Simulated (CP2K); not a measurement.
# Near-edge X-ray absorption of 2-carboxyfuran by TDDFT, part 2 of 3

Where do the core excitations of 2-carboxyfuran lie (C K edge), and which settings decide that?

CP2K 2026.2; core excitations of 2-carboxyfuran by linear-response TDDFT with core-valence separation.

So far. Step 2 (Geometry): The optimisation converged. Bond lengths (Å): O1–C2 1.220, C2–O3 1.373, C2–C4 1.459, C4–C5 1.376, C4–O8 1.378, C5–C6 1.423, C6–C7 1.372, C7–O8 1.365, O–H 0.979, C–H 1.083.

## 4. GW2X correction, C K edge

Level of this step: core excitations by linear-response TDDFT with core-valence separation, all-electron GAPW, PBEh(45%), GW2X correction of the core level (CP2K).

Changed: GW2X switched on. The orbitals of the earlier run with this functional and basis are copied in, so most of the SCF is skipped.

run.inp reads:

```
&GLOBAL
  PROJECT mol
  RUN_TYPE ENERGY
  PRINT_LEVEL LOW
  PREFERRED_DIAG_LIBRARY SCALAPACK
&END GLOBAL
&FORCE_EVAL
  &DFT
    BASIS_SET_FILE_NAME EMSL_BASIS_SETS
    POTENTIAL_FILE_NAME POTENTIAL
    AUTO_BASIS RI_XAS MEDIUM
    CHARGE 0
    &MGRID
      CUTOFF 300
      REL_CUTOFF 50
      NGRIDS 5
    &END MGRID
    &QS
      METHOD GAPW
    &END QS
    &POISSON
      PERIODIC NONE
      PSOLVER WAVELET
    &END POISSON
    &SCF
      SCF_GUESS RESTART
      EPS_SCF 1.0E-07
      MAX_SCF 60
    &END SCF
    &XC
      &XC_FUNCTIONAL
        &HYB_GGA_XC_PBEH
          _BETA 0.45
        &END HYB_GGA_XC_PBEH
      &END XC_FUNCTIONAL
      &HF
        FRACTION 0.45
        &MEMORY
          MAX_MEMORY 4800
        &END MEMORY
      &END HF
    &END XC
    &XAS_TDP
      &DONOR_STATES
        DEFINE_EXCITED BY_INDEX
        ATOM_LIST 2 4 5 6 7
        STATE_TYPES 1s 1s 1s 1s 1s
        N_SEARCH 8
        LOCALIZE
      &END DONOR_STATES
      TAMM_DANCOFF T
      N_EXCITED 30
      GRID C 150 200
      &KERNEL
        RI_REGION 3
        &XC_FUNCTIONAL
          &HYB_GGA_XC_PBEH
            _BETA 0.45
          &END HYB_GGA_XC_PBEH
        &END XC_FUNCTIONAL
        &EXACT_EXCHANGE
          FRACTION 0.45
        &END EXACT_EXCHANGE
      &END KERNEL
      &GW2X
      &END GW2X
    &END XAS_TDP
    &LOCALIZE
    &END LOCALIZE
  &END DFT
  &SUBSYS
    &CELL
      ABC 15 15 15
      PERIODIC NONE
    &END CELL
    &TOPOLOGY
      &CENTER_COORDINATES
      &END CENTER_COORDINATES
    &END TOPOLOGY
    &COORD
      O     2.250604   -0.720941    1.379978
      C     1.714581   -0.236161    0.396987
      O     2.427639    0.254635   -0.668884
      C     0.279727   -0.092960    0.174187
      C    -0.460886    0.416671   -0.867367
      C    -1.827888    0.283408   -0.495225
      C    -1.828004   -0.298140    0.747180
      O    -0.554596   -0.536833    1.176633
      H     3.365734    0.119733   -0.422887
      H    -0.054802    0.829961   -1.783457
      H    -2.699343    0.578378   -1.068593
      H    -2.612766   -0.597750    1.431447
    &END COORD
    &KIND O
      BASIS_SET aug-cc-pVDZ
      POTENTIAL ALL
    &END KIND
    &KIND C
      BASIS_SET aug-cc-pVDZ
      POTENTIAL ALL
    &END KIND
    &KIND H
      BASIS_SET aug-cc-pVDZ
      POTENTIAL ALL
    &END KIND
  &END SUBSYS
&END FORCE_EVAL
```

Launch:

```
$ OMP_NUM_THREADS=2 cp2k.psmp -i run.inp -o run.out
```

Numbers of over 12 decimals in the logs are rounded to 6 here.

The program printed:

```text
 [... SCF ...]
 Total energy:                                              -418.212875
 [...]
  # Start of calculations for donor state of type 1s for atom   5 of kind C
    The following localized MO(s) have been associated with the donor state(s)
    based on the overlap with the components of a minimal STO basis:
                                             Spin   MO index     overlap(sum)
                                                1          7          0.97856
    The next best overlap for spin 1 is 0.00000 for MO with index    1
    Mulliken population analysis retricted to the associated MO(s) yields:
                                                  Spin  MO index     charge
                                                     1         7      0.977
    - GW2X correction for donor MO with spin  1 and MO index    7:
                             iteration                convergence (eV)
                                     1                       11.187044
                                     2                        2.015758
                                     3                        0.025907
                                     4                        0.000004
      Final GW2X shift for this donor MO (eV):   5.876241
    Calculations done:
    First singlet XAS excitation energy (eV):                287.111024
    Ionization potentials for XPS (GW2X):                    292.717785
  # Start of calculations for donor state of type 1s for atom   6 of kind C
    The following localized MO(s) have been associated with the donor state(s)
    based on the overlap with the components of a minimal STO basis:
                                             Spin   MO index     overlap(sum)
                                                1          8          0.97970
    The next best overlap for spin 1 is 0.00000 for MO with index    1
    Mulliken population analysis retricted to the associated MO(s) yields:
                                                  Spin  MO index     charge
                                                     1         8      0.978
    - GW2X correction for donor MO with spin  1 and MO index    8:
                             iteration                convergence (eV)
[...]
Final GW2X shift for this donor MO (eV):   5.980208
    Calculations done:
    First singlet XAS excitation energy (eV):                288.061563
    Ionization potentials for XPS (GW2X):                    292.569849
  # Computing the RI 3-center Exchange integrals for batch    2(/   3) of 1 atoms of kind: C
  # Start of calculations for donor state of type 1s for atom   7 of kind C
    The following localized MO(s) have been associated with the donor state(s)
    based on the overlap with the components of a minimal STO basis:
                                             Spin   MO index     overlap(sum)
[...]
The next best overlap for spin 1 is 0.00000 for MO with index    1
    Mulliken population analysis retricted to the associated MO(s) yields:
                                                  Spin  MO index     charge
[...]
- GW2X correction for donor MO with spin  1 and MO index    5:
                             iteration                convergence (eV)
[...]
Final GW2X shift for this donor MO (eV):   5.787017
    Calculations done:
    First singlet XAS excitation energy (eV):                288.172353
    Ionization potentials for XPS (GW2X):                    293.942201
  # Computing the RI 3-center Exchange integrals for batch    3(/   3) of 2 atoms of kind: C
  # Start of calculations for donor state of type 1s for atom   2 of kind C
    The following localized MO(s) have been associated with the donor state(s)
    based on the overlap with the components of a minimal STO basis:
                                             Spin   MO index     overlap(sum)
[...]
The next best overlap for spin 1 is 0.00000 for MO with index    1
    Mulliken population analysis retricted to the associated MO(s) yields:
                                                  Spin  MO index     charge
[...]
- GW2X correction for donor MO with spin  1 and MO index    4:
                             iteration                convergence (eV)
[...]
Final GW2X shift for this donor MO (eV):   6.542871
    Calculations done:
    First singlet XAS excitation energy (eV):                290.021977
    Ionization potentials for XPS (GW2X):                    296.661388
  # Start of calculations for donor state of type 1s for atom   4 of kind C
    The following localized MO(s) have been associated with the donor state(s)
    based on the overlap with the components of a minimal STO basis:
                                             Spin   MO index     overlap(sum)
                                                1          6          0.98577
    The next best overlap for spin 1 is 0.00000 for MO with index    1
    Mulliken population analysis retricted to the associated MO(s) yields:
                                                  Spin  MO index     charge
                                                     1         6      0.985
    - GW2X correction for donor MO with spin  1 and MO index    6:
                             iteration                convergence (eV)
[...]
3                        0.028922
                                     4                        0.000005
      Final GW2X shift for this donor MO (eV):   5.533357
    Calculations done:
    First singlet XAS excitation energy (eV):                288.091739
    Ionization potentials for XPS (GW2X):                    293.577613
  !===========================================================================!
  !     End of TDDFPT driven X-rays absorption spectroscopy calculations      !
  !===========================================================================!
 ENERGY| Total FORCE_EVAL ( QS ) energy [hartree]           -416.279217
```

The job ended after 54 s (2 threads of Arm Neoverse V2, shared host; peak memory 3 GiB).

The closing ENERGY line (-416.279 Ha) differs from the SCF total energy (-418.213 Ha); it is printed after the GW2X step and isn't used here.

Against PBEh(45%) in aug-cc-pVDZ, the leading lines move by +6.54 eV (C2, to 290.02), +5.53 eV (C4, to 288.09), +5.87 eV (C5, to 287.11), +5.98 eV (C6, to 288.06) and +5.79 eV (C7, to 288.17).

```tsv
atom	GW2X shift (eV)	core ionisation energy (eV)	leading line (eV)	term value (eV)
C2	6.54	296.66	290.02	6.64
C4	5.53	293.58	288.09	5.49
C5	5.88	292.72	287.11	5.61
C6	5.98	292.57	288.06	4.51
C7	5.79	293.94	288.17	5.77
```

## 5. Another functional, C K edge

Changed: functional from PBEh(45%) to PBE0.

run.inp reads:

```
&GLOBAL
  PROJECT mol
  RUN_TYPE ENERGY
  PRINT_LEVEL LOW
  PREFERRED_DIAG_LIBRARY SCALAPACK
&END GLOBAL
&FORCE_EVAL
  &DFT
    BASIS_SET_FILE_NAME EMSL_BASIS_SETS
    POTENTIAL_FILE_NAME POTENTIAL
    AUTO_BASIS RI_XAS MEDIUM
    CHARGE 0
    &MGRID
      CUTOFF 300
      REL_CUTOFF 50
      NGRIDS 5
    &END MGRID
    &QS
      METHOD GAPW
    &END QS
    &POISSON
      PERIODIC NONE
      PSOLVER WAVELET
    &END POISSON
    &SCF
      SCF_GUESS ATOMIC
      EPS_SCF 1.0E-07
      MAX_SCF 60
    &END SCF
    &XC
      &XC_FUNCTIONAL
        &HYB_GGA_XC_PBEH
        &END HYB_GGA_XC_PBEH
      &END XC_FUNCTIONAL
      &HF
        FRACTION 0.25
        &MEMORY
          MAX_MEMORY 4800
        &END MEMORY
      &END HF
    &END XC
    &XAS_TDP
      &DONOR_STATES
        DEFINE_EXCITED BY_INDEX
        ATOM_LIST 2 4 5 6 7
        STATE_TYPES 1s 1s 1s 1s 1s
        N_SEARCH 8
        LOCALIZE
      &END DONOR_STATES
      TAMM_DANCOFF T
      N_EXCITED 30
      GRID C 150 200
      &KERNEL
        RI_REGION 3
        &XC_FUNCTIONAL
          &HYB_GGA_XC_PBEH
          &END HYB_GGA_XC_PBEH
        &END XC_FUNCTIONAL
        &EXACT_EXCHANGE
          FRACTION 0.25
        &END EXACT_EXCHANGE
      &END KERNEL
    &END XAS_TDP
    &LOCALIZE
    &END LOCALIZE
  &END DFT
  &SUBSYS
    &CELL
      ABC 15 15 15
      PERIODIC NONE
    &END CELL
    &TOPOLOGY
      &CENTER_COORDINATES
      &END CENTER_COORDINATES
    &END TOPOLOGY
    &COORD
      O     2.250604   -0.720941    1.379978
      C     1.714581   -0.236161    0.396987
      O     2.427639    0.254635   -0.668884
      C     0.279727   -0.092960    0.174187
      C    -0.460886    0.416671   -0.867367
      C    -1.827888    0.283408   -0.495225
      C    -1.828004   -0.298140    0.747180
      O    -0.554596   -0.536833    1.176633
      H     3.365734    0.119733   -0.422887
      H    -0.054802    0.829961   -1.783457
      H    -2.699343    0.578378   -1.068593
      H    -2.612766   -0.597750    1.431447
    &END COORD
    &KIND O
      BASIS_SET aug-cc-pVDZ
      POTENTIAL ALL
    &END KIND
    &KIND C
      BASIS_SET aug-cc-pVDZ
      POTENTIAL ALL
    &END KIND
    &KIND H
      BASIS_SET aug-cc-pVDZ
      POTENTIAL ALL
    &END KIND
  &END SUBSYS
&END FORCE_EVAL
```

The program printed:

```text
 [... SCF ...]
 Total energy:                                              -418.203968
 [...]
  # Start of calculations for donor state of type 1s for atom   5 of kind C
    The following localized MO(s) have been associated with the donor state(s)
    based on the overlap with the components of a minimal STO basis:
                                             Spin   MO index     overlap(sum)
                                                1          7          0.97400
[...]
Mulliken population analysis retricted to the associated MO(s) yields:
                                                  Spin  MO index     charge
                                                     1         6      0.981
    Calculations done:
    First singlet XAS excitation energy (eV):                276.642055
  !===========================================================================!
  !     End of TDDFPT driven X-rays absorption spectroscopy calculations      !
  !===========================================================================!
 ENERGY| Total FORCE_EVAL ( QS ) energy [hartree]           -418.203968
```

It took 2.1 min on 2 threads; peak memory 2.9 GiB.

Against PBEh(45%) in aug-cc-pVDZ, the leading lines move by -5.33 eV (C2, to 278.15), -5.92 eV (C4, to 276.64), -5.76 eV (C5, to 275.48) and -5.61 eV (C7, to 276.77); the strength of C2's goes from 0.0657 to 0.0439. For C6 the rule picks another line of the list in the two runs, so no shift is given. The next line of C2 over the strength cut lies 3.35 eV higher, against 4.75.

(Part 2 of 3 ends here.)

[Banner, clock and machine lines of the logs are left out without a mark of their own.]

[Logs are printed without paths, hosts, clocks, repeated set-up lines and the standing remarks that a program may print on its own settings, such as how far it seeks lower states.]

[Hosts, paths, dates, database ids (printed as entryN), source tags and the programs' standing remarks are cut or masked in the printed files.]
